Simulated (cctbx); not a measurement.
**Ge3P4: as given, inverted or twinned?**

Space group I-43d (no. 220), a = 7.0820 Å, b = 7.0820 Å, c = 7.0820 Å, α = 90.00°, β = 90.00°, γ = 90.00°.

| atom | mult. | x | y | z | Ueq (Å²) |
| --- | --- | --- | --- | --- | --- |
| Ge1 | 12 | 1/2 | 1/4 | 1/8 | 0.0069 |
| P1 | 16 | 0.9684 | 0.4684 | 0.0316 | 0.0159 |

This is a model crystal, built by substitution and not relaxed, with assumed displacement parameters.

Data sets are simulated with cctbx and refined with Bijvoet mates kept apart; Flack x is then fitted as the share of an inverted twin with the atoms fixed, Hooft y from the Bijvoet differences. The group is acentric but holds improper operations, so there is an absolute structure (orientation) and no hand.

Untwinned crystal. What Flack and Hooft values should come out?

| λ (Å) | extinction (unmodelled) | d min (Å) | top counts | error (%) | model | R1 | Flack x | s.u. | Hooft y | s.u. | pairs |
| --- | --- | --- | --- | --- | --- | --- | --- | --- | --- | --- | --- |
| 0.71073 | 0 | 0.77 | 5000 | 1.5 | as given | 0.0039 | 0.00 | 0.03 | 0.003 | 0.016 | 25 |
| 0.71073 | 0 | 0.77 | 5000 | 1.5 | inverted | 0.0260 | 1.00 | 0.04 | 1.006 | 0.017 | 25 |
| 1.54184 | 0.3 | 0.83 | 70000 | 2 | as given | 0.0146 | -0.20 | 1 | -0.145 | 0.154 | 21 |

With Mo Kα, x is within 3 s.u. of 0, so the absolute structure is right. With Cu Kα, the s.u. is too large to fix the absolute structure. Inverting the model turns x into about 1 − x.

A further crystal gives:

| λ (Å) | extinction (unmodelled) | d min (Å) | top counts | error (%) | model | R1 | Flack x | s.u. | Hooft y | s.u. | pairs |
| --- | --- | --- | --- | --- | --- | --- | --- | --- | --- | --- | --- |
| 0.71073 | 0 | 0.6 | 40000 | 6 | as given | 0.0304 | 0.796 | 0.015 | 0.801 | 0.011 | 60 |

**Question.** What is it?

It was simulated as an inversion twin with a fraction 0.8 of the inverted domain. Flack x is over 3 s.u. from both 0 and 1 and reads that fraction.

Measured cost of this study's runs, whether or not they are used above (cctbx, Ge3P4), all on 1 thread of Arm Neoverse N1, shared host:

| run | runs | wall time |
| --- | --- | --- |
| simulated reflections | 3 | 0.34 to 0.41 s each |
| refinement | 3 | 0.51 to 0.55 s each |
| refinement (altered settings) | 1 | 0.49 s |
